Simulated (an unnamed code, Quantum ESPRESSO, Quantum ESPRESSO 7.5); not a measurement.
## Nb2NS2 MXene, 1 layer: capacitance across a vacuum gap

Aim: potential against charge for Nb2NS2 MXene, 1 layer facing a metal electrode, and the capacitance that follows.

Method: plane-wave DFT, LDA, GBRV ultrasoft pseudopotentials (geometry by the unnamed code with PAW datasets; geometry under PBE), in Quantum ESPRESSO 7.5.

**1. The starting structure**

The cell holds 5 atoms: 2 S, 2 Nb and 1 N. Its edges and angles: a = 3.079 Å, b = 3.079 Å, c = 22.019 Å, α = 90.0°, β = 90.0°, γ = 120.0°. It derives from Nb2NS2. Vacuum lies along c.

This run has no spin polarisation although its electron count is odd. A spin-polarised state was not tried and may lie lower.

**2. Relaxation with the unnamed code**

A relaxation in the unnamed code fixes the structure of this slab for the runs on it.

input.yaml

```yaml
crystal:
  lattice:
    - [3.079076, 0.0, 0.0]
    - [-1.539538, 2.6665580362, 0.0]
    - [0.0, 0.0, 22.0189594074]
  atoms:
    - { symbol: S, position: [0.3333333333, 0.6666666667, 0.3633232548] }
    - { symbol: Nb, position: [0.6666666667, 0.3333333333, 0.4448238523] }
    - { symbol: "N", position: [0.0, 0.0, 0.5] }
    - { symbol: Nb, position: [0.3333333333, 0.6666666667, 0.5551761477] }
    - { symbol: S, position: [0.6666666667, 0.3333333333, 0.6366767452] }
kpoints:
  mp_grid: { grid: [12, 12, 1] }
hamiltonian:
  xc: pbe
scf:
  occupations: { method: fermi_dirac, width: 0.05 }
  convergence: { dr2_threshold: 1.0e-08 }
efield:
  axis: 3
  dipole_correction: true
  ramp_position: 0.97
  ramp_width: 0.04
relax:
  f_tol: 0.01
  cell: { fix: [c, alpha, beta] }
output:
  write_potential: true
  write_density: true
  volumetric_format: npy
```

The run is started by

```sh
$ dft run input.yaml --threads 4 --pin off --max-ram 8192MiB --backend cpu --events-out ev --progress --plain --runs-dir out
```

Numbers of over 12 decimals in the logs are rounded to 6 here.

Output:

```text
Warning: relax.cell: scf.convergence.dr2_threshold = 1e-8 eV is looser than the 5e-10 eV advised for a relaxation that steers and ends on the stress (1e-10 eV for each atom of the cell: 5). What an SCF threshold leaves in a stress goes as its square root, and in the free energy as the threshold itself, and one threshold admits the most on a small cell: [figures from the program's tests cut] Set scf.convergence.dr2_threshold to 5e-10 eV or tighter. The threshold is an SCF's pass mark: one that does not reach it within its budget of iterations ends unconverged, or closes short of it on a stop that the run arms, and scf.convergence.dr2_threshold's page says what that costs each kind of run
Engine: dft, aarch64-unknown-linux-gnu
Pseudopotentials: kind: paw
Pseudopotential: S, paw, valence charge 6, recommended cutoff 420 eV (normal), S.paw
Pseudopotential: Nb, paw, valence charge 13, recommended cutoff 420 eV (normal), Nb.paw
Pseudopotential: N, paw, valence charge 5, recommended cutoff 420 eV (normal), N.paw
Functional definition: PBE
  parameter kappa = 0.804
  parameter beta = 0.066725
  exchange = pbe_x(kappa = kappa, mu = beta*pi^2/3)
  correlation = pbe_c(beta = beta)
Crystal: 5 atoms, lattice volume = 180.787 Å³
Basis set: ecut = 420 eV, 3505 PW (Γ), exchange–correlation on 48×48×300 points (8 copies of the dense FFT grid, shifted against one another)
Bands: 27, of which v1, the nominal top of the filled ones, is band 22 counted from 1 (21 counted from 0)
Symmetry: 6 space group operations
k-points: 19 of 144 (time reversal used)
Non-local potential: S, projectors of the file, l = 0: 2, l = 1: 2, l = 2: 2
Non-local potential: Nb, projectors of the file, l = 0: 3, l = 1: 2, l = 2: 2, l = 3: 1
Non-local potential: N, projectors of the file, l = 0: 2, l = 1: 2, l = 2: 1
PAW form: soft (Blöchl's): semilocal exchange-correlation on the pseudo side does not see the compensation charge
PAW one-centre angular grid: S, 110 points (default); XC on 64 Gauss nodes
PAW one-centre angular grid: Nb, 590 points (default); XC on 64 Gauss nodes
PAW one-centre angular grid: N, 110 points (default); XC on 64 Gauss nodes
Initial density: superposition of atomic densities (neutral atoms: chi_scale 0, normalization atom), corrected by the library's trained network
Initial wavefunctions: pseudopotential atomic-orbital guess
Functional: x = pbe(κ = 0.804, μ = 0.219515), c = pbe(β = 0.066725)
SCF iter   1: F=—  HF=-11297.187479 eV  |F-HF|=—  |Δ(HF+E_count)|=         —  Δρ=4.65e-3  dr2=7.82e-2  ethr=1.77e-3  p=0.000 e·Å  D=3.38e-4 V/Å  ΔV_dip=-0.01 eV  dr2_dipole=7.41e-6  V_vac-E_F(+/−)=5.20/5.20 eV  ⟨swp⟩=8.8  Hψ=3041  notcnv=0
efield: sawtooth ramp at fractional position 0.9700 (set: `efield.ramp_position`, or a place that a band, a saddle search or an elastic batch's reference lends), width 0.0400; the density the first Hamiltonian is built on has a dipole p = 0.000 e·Å; the dipole correction subtracts the counter field D = 3.38e-4 V/Å, which shifts the + side's vacuum level by -0.01 eV against the − side's; the planar-averaged density in the ramp window peaks in size at 4.9e-5 e/Å³
preconditioner: auto → LDOS  [metal: Δε(μ)=0.018 eV  Ē_g=8.204 eV  σ=0.050 eV  W_gap=0.09  n_scr=14 (ndim 8)  ℏωp=14.4 eV  f_vac=0.572  D(μ)=2.34/eV (n_scr^D=10)  β→1.0]
SCF iter   2: F=—  HF=-11297.182988 eV  |F-HF|=—  |Δ(HF+E_count)|=   4.49e-3  Δρ=1.17e-3  dr2=6.07e-3  ethr=1.82e-4  p=-0.000 e·Å  D=-5.87e-5 V/Å  ΔV_dip=0.00 eV  dr2_dipole=3.29e-8  V_vac-E_F(+/−)=5.18/5.18 eV  ⟨swp⟩=2.6  Hψ=945  notcnv=0  defer=3
SCF iter   3: F=—  HF=-11297.182784 eV  |F-HF|=—  |Δ(HF+E_count)|=   2.05e-4  Δρ=2.76e-4  dr2=3.58e-4  ethr=1.41e-5  p=0.000 e·Å  D=2.86e-5 V/Å  ΔV_dip=-0.00 eV  dr2_dipole=6.41e-8  V_vac-E_F(+/−)=5.17/5.17 eV  ⟨swp⟩=2.6  Hψ=831  notcnv=0  defer=3
SCF iter   4: F=—  HF=-11297.182783 eV  |F-HF|=—  |Δ(HF+E_count)|=   1.18e-6  Δρ=6.26e-5  dr2=1.84e-5  ethr=8.31e-7  p=-0.000 e·Å  D=-1.28e-5 V/Å  ΔV_dip=0.00 eV  dr2_dipole=8.22e-9  V_vac-E_F(+/−)=5.18/5.18 eV  ⟨swp⟩=3.1  Hψ=999  notcnv=0  defer=3
SCF iter   5: F=—  HF=-11297.182726 eV  |F-HF|=—  |Δ(HF+E_count)|=   5.63e-5  Δρ=1.76e-5  dr2=7.87e-7  ethr=4.29e-8  p=0.000 e·Å  D=3.37e-6 V/Å  ΔV_dip=-0.00 eV  dr2_dipole=2.06e-10  V_vac-E_F(+/−)=5.18/5.18 eV  ⟨swp⟩=2.6  Hψ=807  notcnv=0  defer=3
SCF iter   6: F=—  HF=-11297.182767 eV  |F-HF|=—  |Δ(HF+E_count)|=   4.10e-5  Δρ=5.40e-6  dr2=1.08e-7  ethr=1.83e-9  p=-0.000 e·Å  D=-2.44e-6 V/Å  ΔV_dip=0.00 eV  dr2_dipole=4.13e-10  V_vac-E_F(+/−)=5.18/5.18 eV  ⟨swp⟩=2.7  Hψ=1055  notcnv=0  defer=3
SCF iter   7: F=-11297.182767 eV  HF=-11297.182767 eV  |F-HF|=8.67e-9  |Δ(HF+E_count)|=   6.82e-9  Δρ=1.90e-6  dr2=6.34e-9  ethr=2.33e-11  p=0.000 e·Å  D=5.98e-7 V/Å  ΔV_dip=-0.00 eV  dr2_dipole=1.34e-12  V_vac-E_F(+/−)=5.18/5.18 eV  ⟨swp⟩=8.7  Hψ=4449  notcnv=0
SCF 1 converged in 7 iterations: F = -11297.182767 eV  dr2 = 6.34e-9
  greatest PAW one-centre occupation: 0.998 electrons in one spin orbital (limit 2), on the Nb atom at site 1 (counted from 0), in its partial waves of l = 0
relax step   1: F+E_penalty+E_count = -11297.18276738 eV  Δ(F+E_penalty+E_count) = +0.000e0 eV  max|allowed force component| = 1.534e0 eV/Å  Δτ_max = 0.0000 Å  P = +4.013 GPa  Ω = 180.787 Å³  fix = [c, alpha, beta]  reactions: c -2.540 GPa  (7 SCF iters, accepted)
Crystal: 5 atoms, lattice volume = 198.835 Å³
Basis set: ecut = 420 eV, 3985 PW (Γ), exchange–correlation on 48×48×300 points (8 copies of the dense FFT grid, shifted against one another)
Initial density: handed on by an earlier stage of this run
Initial wavefunctions: those handed on with the density
iter 1 solved again at ethr=5.64e-4 eV; its pass at ethr=3.10e-3 eV (dr2=2.43e-1 eV) is discarded
SCF iter   1: F=—  HF=-11297.945428 eV  |F-HF|=—  |Δ(HF+E_count)|=         —  Δρ=9.30e-3  dr2=2.46e-1  ethr=5.64e-4  p=0.000 e·Å  D=5.97e-7 V/Å  ΔV_dip=-0.00 eV  dr2_dipole=2.55e-12  V_vac-E_F(+/−)=4.99/4.99 eV  ⟨swp⟩=1.3  Hψ=3695  notcnv=0
efield: sawtooth ramp at fractional position 0.9700 (set: `efield.ramp_position`, or a place that a band, a saddle search or an elastic batch's reference lends), width 0.0400; the density the first Hamiltonian is built on has a dipole p = 0.000 e·Å; the dipole correction subtracts the counter field D = 5.97e-7 V/Å, which shifts the + side's vacuum level by -0.00 eV against the − side's; the planar-averaged density in the ramp window peaks in size at 8.4e-7 e/Å³
[...]
relax step   4: F+E_penalty+E_count = -11298.00036373 eV  Δ(F+E_penalty+E_count) = -4.882e-2 eV  max|allowed force component| = 1.022e-1 eV/Å  Δτ_max = 0.0727 Å  P = -0.091 GPa  Ω = 208.227 Å³  energy of the carried Pulay correction = -8.762e-3 eV  fix = [c, alpha, beta]  reactions: c -0.088 GPa  (7 SCF iters, accepted)
[...]
relax step   5: F+E_penalty+E_count = -11298.00091848 eV  Δ(F+E_penalty+E_count) = -5.548e-4 eV  max|allowed force component| = 1.203e-2 eV/Å  Δτ_max = 0.0042 Å  P = +0.019 GPa  Ω = 207.812 Å³  energy of the carried Pulay correction = -8.639e-3 eV  fix = [c, alpha, beta]  reactions: c -0.023 GPa  (5 SCF iters, accepted)
[...]
relax step   6: F+E_penalty+E_count = -11298.00090701 eV  Δ(F+E_penalty+E_count) = +1.148e-5 eV  max|allowed force component| = 3.810e-4 eV/Å  Δτ_max = 0.0004 Å  P = -0.018 GPa  Ω = 207.917 Å³  energy of the carried Pulay correction = -8.670e-3 eV  fix = [c, alpha, beta]  reactions: c -0.052 GPa  (5 SCF iters, accepted)
[...]
relax step   7: F+E_penalty+E_count = -11298.02019333 eV  Δ(F+E_penalty+E_count) = -1.929e-2 eV  max|allowed force component| = 5.858e-4 eV/Å  Δτ_max = 0.0000 Å  P = +0.095 GPa  Ω = 207.917 Å³  fix = [c, alpha, beta]  reactions: c -0.003 GPa  stress off target by 1.45e-1 GPa on what of the cell is left free  SCF on the basis re-selected at this cell (its energy is not comparable with the rows above)  (5 SCF iters)
[...]
relax step   8: F+E_penalty+E_count = -11298.02029155 eV  Δ(F+E_penalty+E_count) = -9.822e-5 eV  max|allowed force component| = 9.496e-4 eV/Å  Δτ_max = 0.0031 Å  P = +0.005 GPa  Ω = 208.434 Å³  energy of the carried Pulay correction = -1.487e-4 eV  fix = [c, alpha, beta]  reactions: c -0.001 GPa  (5 SCF iters, accepted)
iter 1 solved again at ethr=8.43e-8 eV; its pass at ethr=3.10e-3 eV (dr2=3.63e-5 eV) is discarded
SCF iter   1: F=—  HF=-11298.020611 eV  |F-HF|=—  |Δ(HF+E_count)|=         —  Δρ=9.86e-6  dr2=2.35e-8  ethr=8.43e-8  p=0.000 e·Å  D=1.88e-7 V/Å  ΔV_dip=-0.00 eV  dr2_dipole=6.86e-12  V_vac-E_F(+/−)=5.43/5.43 eV  ⟨swp⟩=5.1  Hψ=4892  notcnv=0
efield: sawtooth ramp at fractional position 0.9700 (set: `efield.ramp_position`, or a place that a band, a saddle search or an elastic batch's reference lends), width 0.0400; the density the first Hamiltonian is built on has a dipole p = 0.000 e·Å; the dipole correction subtracts the counter field D = 1.88e-7 V/Å, which shifts the + side's vacuum level by -0.00 eV against the − side's; the planar-averaged density in the ramp window peaks in size at 2.5e-7 e/Å³
preconditioner: auto → LDOS  [insulator: Δε(μ)=0.183 eV  Ē_g=7.887 eV  σ=0.050 eV  W_gap=0.68  n_scr=14 (ndim 8)  ℏωp=13.4 eV  f_vac=0.601  D(μ)=1.37/eV (n_scr^D=6)  ε∞_Penn≈3.9  β→1.0]
SCF iter   2: F=—  HF=-11298.020465 eV  |F-HF|=—  |Δ(HF+E_count)|=   1.46e-4  Δρ=4.05e-6  dr2=3.21e-8  ethr=5.45e-11  p=-0.000 e·Å  D=-1.45e-7 V/Å  ΔV_dip=0.00 eV  dr2_dipole=1.77e-11  V_vac-E_F(+/−)=5.43/5.43 eV  ⟨swp⟩=3.8  Hψ=1361  notcnv=0
SCF iter   3: F=-11298.020465 eV  HF=-11298.020465 eV  |F-HF|=2.58e-10  |Δ(HF+E_count)|=   2.06e-9  Δρ=9.13e-7  dr2=1.99e-9  ethr=2.33e-11  p=0.000 e·Å  D=2.30e-7 V/Å  ΔV_dip=-0.00 eV  dr2_dipole=1.19e-13  V_vac-E_F(+/−)=5.43/5.43 eV  ⟨swp⟩=11.3  Hψ=4270  notcnv=0
SCF 9 converged in 3 iterations: F = -11298.020465 eV  dr2 = 1.99e-9
relax step   9: F+E_penalty+E_count = -11298.02046488 eV  Δ(F+E_penalty+E_count) = -1.733e-4 eV  max|allowed force component| = 9.361e-4 eV/Å  Δτ_max = 0.0000 Å  P = +0.005 GPa  Ω = 208.434 Å³  fix = [c, alpha, beta]  reactions: c -0.001 GPa  stress off target by 7.43e-3 GPa on what of the cell is left free  SCF on the basis re-selected at this cell (its energy is not comparable with the rows above)  (3 SCF iters)
basis re-selected at this cell: Δ(F+E_penalty+E_count) = -1.733e-4 eV, ΔP = +0.000 GPa vs the last step (what re-selecting the basis moved, of the pressure what is left beyond the Pulay correction that the steps carried, after the strain that the cell walked since its last selection, with what the two solves' SCF thresholds leave and, on support functions, any second-order correction that the steps lacked; it is no m [...]
WARN: The output density's exchange-correlation potential varies sharply where the density is thin. Do not read a vacuum level from v_tot or v_xc, or from such a field of the output density. On a cell that repeats whose density bears no net charge and no dipole along the vacuum's axis use v_es (v_loc + v_h of the components); under efield.dipole_correction with no amplitude use v_es + v_field, which holds any externa [...]
SCF converged after 3 iterations
Free energy (F): -11298.020465 eV
Harris-Foulkes:  -11298.020465 eV  (|F-HF|=2.58e-10)
Internal energy: -11298.008586 eV  (E = F + TS)
E sigma→0 (E₀):  -11298.014525 eV
Entropy (-TS):   -0.011879 eV (-2.376 meV/atom)
Fermi energy:    1.452508 eV
Dipole field:    D = -0.000000 V/Å  (p = -0.000000 e·Å, saw-weighted, corrected)
Work function:   Φ+ = 5.4339 eV   Φ− = 5.4339 eV
Levels:          The Fermi level and band energies are counted from a zero that moves with the ramp; work functions are not
--- Per-component energies (eV) ---
  E_band       = -710.039407
  E_kinetic    = 1133.465876
  E_local      = -35750.355585  (includes V_loc(G=0)·N_el)
  E_nonlocal   = 338.693387
  E_hartree    = 17244.510540
  E_xc         = -606.774285
  E_vxc        = -679.082327  (∫ρ·V_xc dr)
  E_paw        = -7473.057749  (= ΣΔE_a)
  E_vpaw       = -241.780461  (= ΣTr[D̂ρ^β])
  E_aug_tail   = 0.000107  (compensation charges beyond the density's cutoff)
  E_efield     = 0.000000  (sawtooth field / dipole correction)
  E_vefield    = 0.000002  (∫n·V_field dr)
  E_ewald      = 13815.509124
  E_smearing   = -0.011879  (= −TS)
  E_closure    = -0.000000  (closes the sum)
  Σ components = -11298.020465   (vs F -11298.020465, Δ=0.00e0)
--- Forces (eV/Å), atoms counted from 1 ---
  atom   1  S      0.00000000    -0.00000000    -0.00023539
  atom   2  Nb     0.00000000     0.00000000     0.00093562
  atom   3  N     -0.00000000     0.00000000     0.00000015
  atom   4  Nb     0.00000000    -0.00000000    -0.00093604
  atom   5  S     -0.00000000     0.00000000     0.00023590
  max |Σ_I F_I| component: 2.45e-7 eV/Å
--- Stress (GPa, compression-positive) ---
        0.007428       0.000000      -0.000000
        0.000000       0.007428      -0.000000
       -0.000000      -0.000000      -0.000866
  P = ⅓ Tr σ = 0.0047 GPa (0.047 kbar)
--- Band table (eV; the first three rows and the last of 19) ---
  k-point 0: bands = [... 18 lower, 0.0951, 0.0951, 0.6614, 0.6614, 1.1878, 2.2272, 2.5697, 2.5697, ... 1 higher]
  k-point 1: bands = [... 18 lower, -0.3753, -0.2678, 0.5270, 1.0033, 1.3946, 2.4241, 2.6477, 2.6757, ... 1 higher]
  k-point 2: bands = [... 18 lower, -0.5108, -0.5071, 0.0148, 1.3019, 1.7325, 2.5155, 3.1018, 3.1339, ... 1 higher]
  k-point 18: bands = [... 18 lower, -1.9793, -1.9793, 1.3464, 1.3464, 1.8679, 3.5840, 3.5840, 4.0752, ... 1 higher]
--- Relaxed structure (7 steps of the walk, 7 accepted, 2 SCFs on fresh bases) ---
  F+E_penalty+E_count = -11298.02046488 eV   max|allowed force component| = 9.361e-4 eV/Å   (the final SCF, on the basis selected at the relaxed cell)
  cell:  # Å, volume = 208.4344 Å³
    - [3.306138, 1.6805992233168976e-17, 0]
    - [-1.653069, 2.863200, 0]
    - [0, 0, 22.0189594074]
  atoms:
    - { symbol: S, position: [0.333333, 0.666667, 0.375382] }
    - { symbol: Nb, position: [0.666667, 0.333333, 0.448197] }
    - { symbol: N, position: [0, 0, 0.500000] }
    - { symbol: Nb, position: [0.333333, 0.666667, 0.551803] }
    - { symbol: S, position: [0.666667, 0.333333, 0.624618] }
```

The job ended after 18 s (4 threads of Arm Neoverse V2, shared host; peak memory 0.52 GiB; 67 s of CPU time).

Relaxation path:

```tsv
step	energy less that of the first step (eV)	largest force component (eV/Å)	pressure (GPa)	volume (Å³)
1	0.0000	1.5344	4.01	180.79
2	-0.7257	0.3965	0.85	198.84
3	-0.7688	0.5731	0.38	212.51
4	-0.8176	0.1022	-0.09	208.23
5	-0.8182	0.0120	0.02	207.81
6	-0.8181	0.0004	-0.02	207.92
7*	-0.8374	0.0006	0.10	207.92
8	-0.8375	0.0009	0.00	208.43
9*	-0.8377	0.0009	0.00	208.43
```

Relaxation steps marked * repeat the geometry before them on a plane-wave basis chosen anew for their cell, so energy and pressure can jump there.

```tsv
cell as run	before	after	change
a (Å)	3.079	3.306	+7.4 %
b (Å)	3.079	3.306	+7.4 %
```

The atoms that moved most (Å, along periodic axes as changes of fractional coordinates times the final cell, across vacuum about the mean position):

```tsv
atom	dx	dy	dz	length
S1	0.000	0.000	0.266	0.266
S5	0.000	0.000	-0.266	0.266
Nb4	0.000	0.000	-0.074	0.074
Nb2	0.000	0.000	0.074	0.074
```

The relaxed structure:

```xyz
5
Lattice="3.3061 0.0000 0.0000 -1.6531 2.8632 0.0000 0.0000 0.0000 22.0190" Properties=species:S:1:pos:R:3
S     0.0000    1.9088    8.2655
Nb    1.6531    0.9544    9.8688
N     0.0000    0.0000   11.0095
Nb    0.0000    1.9088   12.1501
S     1.6531    0.9544   13.7534
```

Read from the output:

* free energy: -11298.0205 eV
* energy at zero smearing: -11298.0145 eV
* smearing term TS: 0.01188 eV
* Fermi energy: 1.453 eV
* symmetry operations: 6
* work function of the upper face: 5.434 eV
* work function of the lower face: 5.434 eV
* dipole along the normal: -2.60e-7 e·Å

(Continued in part 2 of 5.)

[Logs are printed without paths, hosts, clocks, repeated set-up lines and the standing remarks that a program may print on its own settings, such as how far it seeks lower states.]

[Hosts, paths, dates, database ids (printed as entryN), source tags and the programs' standing remarks are cut or masked in the printed files.]

[Maps of the electrostatic potential energy from the unnamed code leave out the sawtooth potential of an applied field or a dipole correction, so their vacuum need not be flat; planar profiles and work functions include it.]
